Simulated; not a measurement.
## The perfect Fe wire of staggered 4-rings about a central row

Wanted: the relaxed geometry and the bands of the Fe wire of staggered 4-rings about a central row.

Main program and level: unnamed code; DFT PBE, plane waves, PAW; relaxation of a wire's period, in the first sound run; inputs show where later runs differ.

### Step 1. Starting point

The cell holds 10 atoms: 10 Fe. Cell: a = 10.917 Å, b = 10.917 Å, c = 4.215 Å, α = 90.0°, β = 90.0°, γ = 90.0°. Vacuum lies along a and b. The structure's axis is c.

### Step 2. Relaxing the period

Band widths follow the bond lengths, so the wire is relaxed first. The atoms and the third cell vector are free; the box across stays fixed as vacuum. Moments are seeded so that a magnetic state can form if it lies lower. A Fermi-Dirac smearing is set since the result may be a metal. The pressure printed is a third of the stress's trace over the whole box, vacuum included; only the stress along the axis is relaxed.

input.yaml reads:

```yaml
crystal:
  lattice:
    - [10.917, 0.0, 0.0]
    - [0.0, 10.917, 0.0]
    - [0.0, 0.0, 4.2154652555]
  atoms:
    - { symbol: Fe, position: [0.311440872, 0.500019748, 0.0], spin: 2.4 }
    - { symbol: Fe, position: [0.500019748, 0.688598624, 0.0], spin: 2.4 }
    - { symbol: Fe, position: [0.500019748, 0.311440872, 0.0], spin: 2.4 }
    - { symbol: Fe, position: [0.688598624, 0.500019748, 0.0], spin: 2.4 }
    - { symbol: Fe, position: [0.500019748, 0.500019748, 0.25], spin: 2.4 }
    - { symbol: Fe, position: [0.366674346, 0.63336515, 0.5], spin: 2.4 }
    - { symbol: Fe, position: [0.366674346, 0.366674346, 0.5], spin: 2.4 }
    - { symbol: Fe, position: [0.63336515, 0.63336515, 0.5], spin: 2.4 }
    - { symbol: Fe, position: [0.63336515, 0.366674346, 0.5], spin: 2.4 }
    - { symbol: Fe, position: [0.500019748, 0.500019748, 0.75], spin: 2.4 }
magnetization:
  spin_polarized: true
kpoints:
  mp_grid: { grid: [1, 1, 19] }
scf:
  occupations: { method: fermi_dirac, width: 0.05 }
hamiltonian:
  xc: pbe
relax:
  cell: { fix: [a, b, alpha, beta, gamma] }
  max_steps: 60
```

Command:

```
> dft run input.yaml --threads 8 --pin off --max-ram 16384MiB --backend cpu --events-out ev --progress --plain --runs-dir out
```

Numbers of over 12 decimals in the logs are rounded to 6 here.

What it wrote:

```text
Engine: dft, x86_64-unknown-linux-gnu
Pseudopotentials: kind: paw
Pseudopotential: Fe, paw, valence charge 16, recommended cutoff 420 eV (normal), Fe.paw
Functional definition: PBE
  parameter kappa = 0.804
  parameter beta = 0.066725
  exchange = pbe_x(kappa = kappa, mu = beta*pi^2/3)
  correlation = pbe_c(beta = beta)
Crystal: 10 atoms, lattice volume = 502.403 Å³
Basis set: ecut = 420 eV, 9823 PW (Γ), exchange–correlation on 150×150×60 points (8 copies of the dense FFT grid, shifted against one another)
Bands: 111, of which v1, the nominal top of the filled ones, is band 80 counted from 1 (79 counted from 0)
Symmetry: 16 space group operations
Space group: P4/mmm (ITA 123), of the structure as read, at distance tolerance 7.9e-5 Å
Magnetic group: BNS 123.339 (UNI 999), of the structure as read, at distance tolerance 7.9e-5 Å
k-points: 10 of 19
Non-local potential: Fe, projectors of the file, l = 0: 3, l = 1: 2, l = 2: 3, l = 3: 1
PAW form: soft (Blöchl's): semilocal exchange-correlation on the pseudo side does not see the compensation charge
PAW one-centre angular grid: Fe, 590 points (default); XC on 64 Gauss nodes
Initial density: superposition of atomic densities (neutral atoms: chi_scale 0, normalization atom)
Starting moments: Σ|m| = 24 μB on 10 of 10 sites
Initial wavefunctions: pseudopotential atomic-orbital guess
Functional: x = pbe(κ = 0.804, μ = 0.219515), c = pbe(β = 0.066725)
SCF iter   1: F=—  HF=-44783.538835 eV  |F-HF|=—  |Δ(HF+E_count)|=         —  Δρ=3.73e-2 (↑2.81e-2 ↓3.73e-2)  dr2=4.28e1  dr2_m=3.49e0  M=25.664 μB ∫|m|=25.815 μB  β_m=0.30  ethr=3.10e-3  ⟨swp⟩=8.8  Hψ=10465  notcnv=0  defer=54
Mixer restart at iter 1: flushing history
preconditioner: auto → LDOS  [metal: Δε(μ)=0.047 eV  Ē_g=5.442 eV  σ=0.050 eV  W_gap=0.22  n_scr=94 (ndim 8)  ℏωp=14.8 eV  f_vac=0.609  D(μ)=14.32/eV (n_scr^D=94)]
spin=Collinear: LDOS preconditioning applied to the charge; magnetization (m = ρ↑ − ρ↓) channel mixes plain (no charge-response kernel on spin).
SCF iter   2: F=—  HF=-44781.052136 eV  |F-HF|=—  |Δ(HF+E_count)|=    2.49e0  Δρ=2.50e-2 (↑2.45e-2 ↓2.50e-2)  dr2=8.38e0  dr2_m=2.27e0  M=26.353 μB ∫|m|=26.593 μB  β_m=0.41  ethr=3.10e-3  ⟨swp⟩=3.6  Hψ=4330  notcnv=0  defer=213
SCF iter   3: F=—  HF=-44787.633529 eV  |F-HF|=—  |Δ(HF+E_count)|=    6.58e0  Δρ=1.56e-2 (↑1.02e-2 ↓1.56e-2)  dr2=4.18e-1  dr2_m=6.61e-1  M=26.833 μB ∫|m|=27.218 μB  β_m=0.47  ethr=3.10e-3  ⟨swp⟩=3.0  Hψ=3935  notcnv=0  defer=223
SCF iter   4: F=—  HF=-44788.769917 eV  |F-HF|=—  |Δ(HF+E_count)|=    1.14e0  Δρ=9.60e-3 (↑9.60e-3 ↓8.81e-3)  dr2=6.28e-2  dr2_m=3.65e-1  M=27.061 μB ∫|m|=27.550 μB  β_m=0.74  ethr=2.62e-4  ⟨swp⟩=2.8  Hψ=3855  notcnv=0  defer=225
SCF iter   5: F=—  HF=-44789.850871 eV  |F-HF|=—  |Δ(HF+E_count)|=         —  Δρ=8.83e-3 (↑5.00e-3 ↓8.83e-3)  dr2=2.08e-1  dr2_m=1.68e-1  M=27.297 μB ∫|m|=27.990 μB  β_m=0.74  ethr=3.92e-5  ⟨swp⟩=3.0  Hψ=5218  notcnv=0  defer=223
SCF iter   6: F=—  HF=-44789.808792 eV  |F-HF|=—  |Δ(HF+E_count)|=   4.21e-2  Δρ=5.85e-3 (↑5.85e-3 ↓3.25e-3)  dr2=3.31e-2  dr2_m=9.33e-2  M=26.991 μB ∫|m|=27.762 μB  β_m=0.87  ethr=3.92e-5  ⟨swp⟩=2.7  Hψ=4470  notcnv=0  defer=227
SCF iter   7: F=—  HF=-44789.837293 eV  |F-HF|=—  |Δ(HF+E_count)|=   2.85e-2  Δρ=4.02e-3 (↑4.02e-3 ↓3.46e-3)  dr2=7.27e-2  dr2_m=4.14e-2  M=26.758 μB ∫|m|=27.497 μB  β_m=0.85  ethr=2.07e-5  ⟨swp⟩=2.1  Hψ=3709  notcnv=0  defer=227
SCF iter   8: F=—  HF=-44789.820832 eV  |F-HF|=—  |Δ(HF+E_count)|=   1.65e-2  Δρ=2.64e-3 (↑2.64e-3 ↓1.36e-3)  dr2=2.01e-2  dr2_m=1.47e-2  M=26.638 μB ∫|m|=27.385 μB  β_m=0.73  ethr=2.07e-5  ⟨swp⟩=2.5  Hψ=4056  notcnv=0  defer=227
SCF iter   9: F=—  HF=-44789.815575 eV  |F-HF|=—  |Δ(HF+E_count)|=   5.26e-3  Δρ=6.40e-4 (↑6.40e-4 ↓3.67e-4)  dr2=6.55e-4  dr2_m=1.05e-3  M=26.631 μB ∫|m|=27.381 μB  β_m=0.73  ethr=1.25e-5  ⟨swp⟩=2.0  Hψ=3535  notcnv=0  defer=228
SCF iter  10: F=—  HF=-44789.815494 eV  |F-HF|=—  |Δ(HF+E_count)|=   8.11e-5  Δρ=1.35e-4 (↑1.08e-4 ↓1.35e-4)  dr2=5.68e-5  dr2_m=5.36e-5  M=26.629 μB ∫|m|=27.379 μB  β_m=0.81  ethr=4.09e-7  ⟨swp⟩=2.5  Hψ=3780  notcnv=0  defer=228
SCF iter  11: F=—  HF=-44789.815624 eV  |F-HF|=—  |Δ(HF+E_count)|=   1.30e-4  Δρ=2.29e-4 (↑2.29e-4 ↓1.68e-4)  dr2=4.21e-5  dr2_m=1.68e-4  M=26.602 μB ∫|m|=27.353 μB  β_m=0.81  ethr=3.55e-8  ⟨swp⟩=2.9  Hψ=3947  notcnv=0  defer=228
SCF iter  12: F=—  HF=-44789.815641 eV  |F-HF|=—  |Δ(HF+E_count)|=   1.65e-5  Δρ=6.34e-5 (↑2.89e-5 ↓6.34e-5)  dr2=1.88e-5  dr2_m=5.56e-6  M=26.577 μB ∫|m|=27.328 μB  β_m=0.90  ethr=2.63e-8  ⟨swp⟩=2.5  Hψ=3906  notcnv=0  defer=228
SCF iter  13: F=—  HF=-44789.815665 eV  |F-HF|=—  |Δ(HF+E_count)|=   2.43e-5  Δρ=2.06e-5 (↑2.03e-5 ↓2.06e-5)  dr2=8.63e-6  dr2_m=6.65e-7  M=26.543 μB ∫|m|=27.294 μB  β_m=0.84  ethr=1.18e-8  ⟨swp⟩=3.1  Hψ=4472  notcnv=0  defer=228
SCF iter  14: F=—  HF=-44789.815664 eV  |F-HF|=—  |Δ(HF+E_count)|=   1.10e-6  Δρ=4.12e-6 (↑4.12e-6 ↓3.63e-6)  dr2=1.56e-7  dr2_m=3.85e-8  M=26.543 μB ∫|m|=27.294 μB  β_m=0.92  ethr=5.39e-9  ⟨swp⟩=2.0  Hψ=3033  notcnv=0  defer=228
SCF iter  15: F=—  HF=-44789.815664 eV  |F-HF|=—  |Δ(HF+E_count)|=   8.19e-8  Δρ=2.53e-6 (↑1.59e-6 ↓2.53e-6)  dr2=6.86e-8  dr2_m=4.55e-9  M=26.543 μB ∫|m|=27.294 μB  β_m=0.82  ethr=9.74e-11  ⟨swp⟩=3.1  Hψ=4263  notcnv=0  defer=228
SCF iter  16: F=-44789.815664 eV  HF=-44789.815664 eV  |F-HF|=1.95e-8  |Δ(HF+E_count)|=   7.93e-9  Δρ=1.40e-6 (↑1.40e-6 ↓1.38e-6)  dr2=2.67e-8  dr2_m=2.59e-9  M=26.542 μB ∫|m|=27.293 μB  ethr=4.29e-11  ⟨swp⟩=2.2  Hψ=7054  notcnv=0
SCF 1 converged in 16 iterations: F = -44789.815664 eV  dr2 = 2.67e-8
  greatest PAW one-centre occupation: 1.003 electrons in one spin orbital (limit 2), on the Fe atom at site 7 (counted from 0), in its partial waves of l = 1
relax step   1: F+E_penalty+E_count = -44789.81566402 eV  Δ(F+E_penalty+E_count) = +0.000e0 eV  max|allowed force component| = 7.686e-1 eV/Å  Δτ_max = 0.0000 Å  P = +1.626 GPa  Ω = 502.403 Å³  fix = [a, b, alpha, beta, gamma]  reactions: a +2.006, b +2.006 GPa  (16 SCF iters, dr2 threshold 1.00e-7 eV, accepted)
Crystal: 10 atoms, lattice volume = 501.168 Å³
Basis set: ecut = 420 eV, 9791 PW (Γ), exchange–correlation on 150×150×60 points (8 copies of the dense FFT grid, shifted against one another)
Initial density: handed on by an earlier stage of this run
Starting moments: Σ|m| = 24 μB on 10 of 10 sites; this step starts from the density that it was given
Initial wavefunctions: those handed on with the density
iter 1 solved again at ethr=5.07e-5 eV; its pass at ethr=3.10e-3 eV (dr2=8.11e-2 eV) is discarded
[...]
spin=Collinear: LDOS preconditioning applied to the charge; magnetization (m = ρ↑ − ρ↓) channel mixes plain (no charge-response kernel on spin).
SCF iter   2: F=—  HF=-44790.069649 eV  |F-HF|=—  |Δ(HF+E_count)|=   4.25e-3  Δρ=3.90e-5 (↑3.90e-5 ↓3.08e-5)  dr2=2.70e-5  dr2_m=2.08e-6  M=28.874 μB ∫|m|=29.680 μB  β_m=0.39  ethr=8.62e-8  ⟨swp⟩=3.6  Hψ=4443  notcnv=0
SCF iter   3: F=—  HF=-44790.069533 eV  |F-HF|=—  |Δ(HF+E_count)|=   1.16e-4  Δρ=3.23e-5 (↑3.23e-5 ↓2.44e-5)  dr2=1.21e-5  dr2_m=9.47e-7  M=28.873 μB ∫|m|=29.680 μB  β_m=0.47  ethr=1.69e-8  ⟨swp⟩=3.0  Hψ=3898  notcnv=0
SCF iter   4: F=—  HF=-44790.070524 eV  |F-HF|=—  |Δ(HF+E_count)|=   9.92e-4  Δρ=2.32e-5 (↑2.32e-5 ↓1.75e-5)  dr2=6.36e-6  dr2_m=5.15e-7  M=28.872 μB ∫|m|=29.679 μB  β_m=0.62  ethr=7.58e-9  ⟨swp⟩=3.2  Hψ=4036  notcnv=0
SCF iter   5: F=—  HF=-44790.071941 eV  |F-HF|=—  |Δ(HF+E_count)|=   1.42e-3  Δρ=9.52e-6 (↑9.52e-6 ↓8.45e-6)  dr2=1.94e-6  dr2_m=1.22e-7  M=28.872 μB ∫|m|=29.678 μB  β_m=0.81  ethr=3.98e-9  ⟨swp⟩=3.5  Hψ=4474  notcnv=0
SCF iter   6: F=—  HF=-44790.072290 eV  |F-HF|=—  |Δ(HF+E_count)|=   3.49e-4  Δρ=5.36e-6 (↑5.36e-6 ↓5.09e-6)  dr2=1.01e-6  dr2_m=9.20e-8  M=28.872 μB ∫|m|=29.679 μB  β_m=0.90  ethr=1.21e-9  ⟨swp⟩=3.6  Hψ=4448  notcnv=0
SCF iter   7: F=—  HF=-44790.072348 eV  |F-HF|=—  |Δ(HF+E_count)|=   5.82e-5  Δρ=2.75e-6 (↑2.33e-6 ↓2.75e-6)  dr2=1.86e-7  dr2_m=2.03e-8  M=28.872 μB ∫|m|=29.679 μB  β_m=0.84  ethr=6.30e-10  ⟨swp⟩=3.5  Hψ=4189  notcnv=0
SCF iter   8: F=—  HF=-44790.072348 eV  |F-HF|=—  |Δ(HF+E_count)|=   4.63e-7  Δρ=1.65e-6 (↑1.65e-6 ↓1.16e-6)  dr2=6.07e-8  dr2_m=7.36e-9  M=28.872 μB ∫|m|=29.679 μB  β_m=0.92  ethr=1.16e-10  ⟨swp⟩=2.8  Hψ=3099  notcnv=0
SCF iter   9: F=—  HF=-44790.072348 eV  |F-HF|=—  |Δ(HF+E_count)|=   4.91e-8  Δρ=7.85e-7 (↑7.85e-7 ↓7.17e-7)  dr2=1.26e-8  dr2_m=2.06e-9  M=28.872 μB ∫|m|=29.679 μB  β_m=0.96  ethr=3.80e-11  ⟨swp⟩=2.8  Hψ=3238  notcnv=0
SCF iter  10: F=—  HF=-44790.072348 eV  |F-HF|=—  |Δ(HF+E_count)|=   1.39e-8  Δρ=2.83e-7 (↑2.83e-7 ↓2.43e-7)  dr2=8.24e-10  dr2_m=2.82e-10  M=28.872 μB ∫|m|=29.678 μB  β_m=0.98  ethr=7.85e-12  ⟨swp⟩=3.2  Hψ=3477  notcnv=0
SCF iter  11: F=—  HF=-44790.072380 eV  |F-HF|=—  |Δ(HF+E_count)|=   3.21e-5  Δρ=6.90e-7 (↑6.90e-7 ↓6.71e-7)  dr2=1.68e-8  dr2_m=1.51e-9  M=28.872 μB ∫|m|=29.679 μB  β_m=0.98  ethr=1.00e-12  ⟨swp⟩=5.9  Hψ=6903  notcnv=0
SCF iter  12: F=—  HF=-44790.072380 eV  |F-HF|=—  |Δ(HF+E_count)|=   8.27e-8  Δρ=4.91e-7 (↑4.91e-7 ↓4.54e-7)  dr2=6.99e-9  dr2_m=7.51e-10  M=28.872 μB ∫|m|=29.679 μB  β_m=0.99  ethr=1.00e-12  ⟨swp⟩=3.2  Hψ=3663  notcnv=0
SCF iter  13: F=—  HF=-44790.072380 eV  |F-HF|=—  |Δ(HF+E_count)|=   9.60e-8  Δρ=2.48e-7 (↑2.48e-7 ↓9.65e-8)  dr2=4.48e-10  dr2_m=5.67e-11  M=28.872 μB ∫|m|=29.679 μB  β_m=0.80  ethr=1.00e-12  ⟨swp⟩=3.5  Hψ=4001  notcnv=0
SCF iter  14: F=—  HF=-44790.072380 eV  |F-HF|=—  |Δ(HF+E_count)|=   2.68e-9  Δρ=1.20e-7 (↑1.11e-7 ↓1.20e-7)  dr2=5.71e-10  dr2_m=1.45e-11  M=28.872 μB ∫|m|=29.679 μB  β_m=0.63  ethr=1.00e-12  ⟨swp⟩=3.1  Hψ=3270  notcnv=0
SCF iter  15: F=—  HF=-44790.072380 eV  |F-HF|=—  |Δ(HF+E_count)|=   1.65e-9  Δρ=4.84e-8 (↑4.84e-8 ↓3.93e-8)  dr2=1.77e-11  dr2_m=6.65e-12  M=28.872 μB ∫|m|=29.679 μB  β_m=0.81  ethr=1.00e-12  ⟨swp⟩=3.2  Hψ=3339  notcnv=0
SCF iter  16: F=—  HF=-44790.072380 eV  |F-HF|=—  |Δ(HF+E_count)|=  7.13e-10  Δρ=3.68e-8 (↑3.68e-8 ↓8.41e-9)  dr2=1.53e-11  dr2_m=1.79e-12  M=28.872 μB ∫|m|=29.679 μB  β_m=0.76  ethr=1.00e-12  ⟨swp⟩=3.1  Hψ=7638  notcnv=0
SCF iter  17: F=-44790.072380 eV  HF=-44790.072380 eV  |F-HF|=8.00e-11  |Δ(HF+E_count)|=  1.31e-10  Δρ=1.84e-8 (↑1.82e-8 ↓1.84e-8)  dr2=3.87e-12  dr2_m=7.20e-13  M=28.872 μB ∫|m|=29.679 μB  ethr=1.00e-12  ⟨swp⟩=2.9  Hψ=5760  notcnv=0
SCF 5 converged in 17 iterations: F = -44790.072380 eV  dr2 = 3.87e-12
relax step   5: F+E_penalty+E_count = -44790.07237995 eV  Δ(F+E_penalty+E_count) = -1.126e-4 eV  max|allowed force component| = 2.327e-3 eV/Å  Δτ_max = 0.0000 Å  P = -0.014 GPa  Ω = 503.031 Å³  fix = [a, b, alpha, beta, gamma]  reactions: a -0.036, b -0.036 GPa  stress off target by 3.05e-2 GPa on what of the cell is left free  SCF on the basis re-selected at this cell (its energy is not comparable with the rows above)  (17 SCF iters)
basis re-selected at this cell: Δ(F+E_penalty+E_count) = -1.126e-4 eV, ΔP = -0.001 GPa vs the last step (what re-selecting the basis moved, of the pressure what is left beyond the Pulay correction that the steps carried, after the strain that the cell walked since its last selection, with what the two solves' SCF thresholds leave and, on support functions, any second-order correction that the steps lacked; it is no m [...]
SCF converged after 17 iterations
Magnetization: 28.8723 μB (94.4362 up, 65.5638 down)
Absolute magnetization: 29.6817 μB (∫|ρ↑−ρ↓|, with the PAW one-centre terms)
Spin contamination: 0.3596 ħ² per cell (⟨S²⟩ above its minimum at these occupations)
Per-site moments (μB) at R_I (Å): [(2.866146, 0.984876), (2.866146, 0.984876), (2.866146, 0.984876), (2.866146, 0.984876), (1.877375, 0.870257), (2.861027, 0.983646), (2.861027, 0.983646), (2.861027, 0.983646), (2.861027, 0.983646), (1.877375, 0.870257)]
Free energy (F): -44790.072380 eV
Harris-Foulkes:  -44790.072380 eV  (|F-HF|=8.00e-11)
Internal energy: -44789.956243 eV  (E = F + TS)
E sigma→0 (E₀):  -44790.014311 eV
Entropy (-TS):   -0.116137 eV (-11.614 meV/atom)
Fermi energy:    1.568749 eV
--- Per-component energies (eV) ---
  E_band       = -4853.597905
  E_kinetic    = 3482.166157
  E_local      = -93659.913641  (includes V_loc(G=0)·N_el)
  E_nonlocal   = 2243.052068
  E_hartree    = 43809.268675
  E_xc         = -1154.640173
  E_vxc        = -1484.709101  (∫ρ·V_xc dr)
  E_paw        = -13701.367825  (= ΣΔE_a)
  E_vpaw       = -3052.739705  (= ΣTr[D̂ρ^β])
  E_aug_tail   = 0.009277  (compensation charges beyond the density's cutoff)
  E_ewald      = 14191.469220
  E_smearing   = -0.116137  (= −TS)
  E_closure    = 0.000000  (closes the sum)
  Σ components = -44790.072380   (vs F -44790.072380, Δ=0.00e0)
--- Forces (eV/Å), atoms counted from 1 ---
  atom   1  Fe     0.00232690     0.00000000     0.00000000
  atom   2  Fe     0.00000000    -0.00232690     0.00000000
  atom   3  Fe     0.00000000     0.00232690     0.00000000
  atom   4  Fe    -0.00232690     0.00000000     0.00000000
  atom   5  Fe     0.00000000     0.00000000    -0.00029569
  atom   6  Fe     0.00150490    -0.00150490     0.00000000
  atom   7  Fe     0.00150490     0.00150490     0.00000000
  atom   8  Fe    -0.00150490    -0.00150490     0.00000000
  atom   9  Fe    -0.00150490     0.00150490     0.00000000
  atom  10  Fe    -0.00000000     0.00000000     0.00029569
  max |Σ_I F_I| component: 8.67e-19 eV/Å
--- Stress (GPa, compression-positive) ---
       -0.035802       0.000000       0.000000
        0.000000      -0.035802       0.000000
        0.000000       0.000000       0.030467
  P = ⅓ Tr σ = -0.0137 GPa (-0.137 kbar)
--- Relaxed structure (4 steps of the walk, 4 accepted, 1 SCFs on fresh bases) ---
  F+E_penalty+E_count = -44790.07237995 eV   max|allowed force component| = 2.327e-3 eV/Å   (the final SCF, on the basis selected at the relaxed cell)
  cell:  # Å, volume = 503.0311 Å³
    - [10.917, 0.0, 0.0]
    - [0.0, 10.917, 0.0]
    - [0.0, 0.0, 4.220736]
  atoms:
    - { symbol: Fe, position: [0.303820, 0.500019748, 0] }
    - { symbol: Fe, position: [0.500019748, 0.696220, 0] }
    - { symbol: Fe, position: [0.500019748, 0.303820, 0] }
    - { symbol: Fe, position: [0.696220, 0.500019748, 0] }
    - { symbol: Fe, position: [0.500019748, 0.500019748, 0.249923] }
    - { symbol: Fe, position: [0.361522, 0.638518, 0.5] }
    - { symbol: Fe, position: [0.361522, 0.361522, 0.5] }
    - { symbol: Fe, position: [0.638518, 0.638518, 0.5] }
    - { symbol: Fe, position: [0.638518, 0.361522, 0.5] }
    - { symbol: Fe, position: [0.500019748, 0.500019748, 0.750077] }
```

The job ended after 29 s (8 threads of AMD EPYC 9R45, shared host; peak memory 2.8 GiB).

The steps of the relaxation:

```csv
step,energy less that of the first step (eV),largest force component (eV/Å),pressure (GPa),volume (Å³)
1,0.0000,0.7686,1.63,502.40
2,-0.1635,0.4799,1.07,501.17
3,-0.2559,0.0403,-0.09,502.82
4,-0.2566,0.0023,-0.01,503.03
5*,-0.2567,0.0023,-0.01,503.03
```

Relaxation steps marked * repeat the geometry before them on a plane-wave basis chosen anew for their cell, so energy and pressure can jump there.

Forces are held to the 16 operations that the run works with; a distortion that breaks them can't arise in this run.

```csv
cell as run,before,after,change
c (Å),4.215,4.221,+0.1 %
```

The atoms that moved most (Å, along periodic axes as changes of fractional coordinates times the final cell, across vacuum about the mean position):

```
atom      dx      dy     dz  length
 Fe2   0.000   0.083  0.000   0.083
 Fe4   0.083   0.000  0.000   0.083
 Fe1  -0.083   0.000  0.000   0.083
 Fe3   0.000  -0.083  0.000   0.083
 Fe7  -0.056  -0.056  0.000   0.080
 Fe6  -0.056   0.056  0.000   0.080
 Fe9   0.056  -0.056  0.000   0.080
 Fe8   0.056   0.056  0.000   0.080
```

The relaxed structure:

```cif
data_structure
_symmetry_space_group_name_H-M 'P 1'
_symmetry_Int_Tables_number 1
_cell_length_a 10.9170
_cell_length_b 10.9170
_cell_length_c 4.2207
_cell_angle_alpha 90.000
_cell_angle_beta 90.000
_cell_angle_gamma 90.000
_cell_volume 503.03
loop_
_atom_site_label
_atom_site_type_symbol
_atom_site_fract_x
_atom_site_fract_y
_atom_site_fract_z
_atom_site_occupancy
Fe1 Fe 0.30382 0.50002 0.00000 1
Fe2 Fe 0.50002 0.69622 0.00000 1
Fe3 Fe 0.50002 0.30382 0.00000 1
Fe4 Fe 0.69622 0.50002 0.00000 1
Fe5 Fe 0.50002 0.50002 0.24992 1
Fe6 Fe 0.36152 0.63852 0.50000 1
Fe7 Fe 0.36152 0.36152 0.50000 1
Fe8 Fe 0.63852 0.63852 0.50000 1
Fe9 Fe 0.63852 0.36152 0.50000 1
Fe10 Fe 0.50002 0.50002 0.75008 1
```

This step gave:

* energy at zero smearing: -44790.0143 eV
* total moment: 28.87 μB
* absolute moment: 29.68 μB
* cell length along the wire: 4.221 Å

Site moment by atom:

```
atom  site moment (μB)
 Fe1              2.87
 Fe2              2.87
 Fe3              2.87
 Fe4              2.87
 Fe5              1.88
 Fe6              2.86
 Fe7              2.86
 Fe8              2.86
 Fe9              2.86
Fe10              1.88
```

The cell's length comes to 4.221 Å with an absolute moment of 29.68 μB a cell.

(Continued in part 2 of 4.)

[Logs are printed without paths, hosts, clocks, repeated set-up lines and the standing remarks that a program may print on its own settings, such as how far it seeks lower states.]

[Hosts, paths, dates, database ids (printed as entryN), source tags and the programs' standing remarks are cut or masked in the printed files.]
